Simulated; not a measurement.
Rows from a G0W0 calculation on GaN (honeycomb multilayer) (G0W0 on PBE, plane waves, PAW; PAW set soft_1; 6×6×1 mesh, 150 empty bands, screening to 36 eV, PAW set soft_1 files), in eV. Spin-orbit coupling is left out.

| row | k | band | start | Σx | Σc at the solution | Vxc |
| --- | --- | --- | --- | --- | --- | --- |
| A | (0.167, 0.167, 0.000) | v1 | -5.263 | -21.655 | 3.438 | -17.969 |
| B | Γ | c2 | -2.082 | -10.804 | -2.695 | -14.787 |
| C | (0.167, 0.167, 0.000) | c1 | -0.682 | -6.896 | -3.072 | -10.967 |
| D | Γ | c1 | -3.350 | -10.530 | -2.970 | -14.477 |
| E | (0.167, 0.167, 0.000) | c2 | -0.579 | -8.328 | -3.118 | -12.590 |
| F | Γ | v1 | -5.683 | -24.111 | 3.332 | -20.425 |

**Question.** Work out each quasiparticle level and how far it moved.

The quasiparticle equation reads E = start + Σx + Σc(E) − Vxc.

| row | E (eV) | shift (eV) |
| --- | --- | --- |
| A | -5.511 | −0.248 |
| B | -0.793 | +1.288 |
| C | 0.317 | +0.999 |
| D | -2.373 | +0.977 |
| E | 0.565 | +1.144 |
| F | -6.037 | −0.354 |

The gap over the computed points goes from 1.91 eV to 3.14 eV.

Limits: not at the basis limit; coarse mesh for a sheet; no spin-orbit coupling.

Cost of the run (G0W0, PBE, GaN, 6 atoms, k-mesh 6×6×1, cutoff 420 eV, 150 empty bands, screening cutoff 36 eV, contour deformation): 33 s of wall time on 4 threads of Arm Neoverse V2, shared host.

[Runs of the session that timed out or met a known fault of the program may be left out.]

[Cells called generated may have been cut or substituted from an entry of the Crystallography Open Database or the Materials Project.]

[Hosts, paths, dates, database ids (printed as entryN), source tags and the programs' standing remarks are cut or masked in the printed files.]
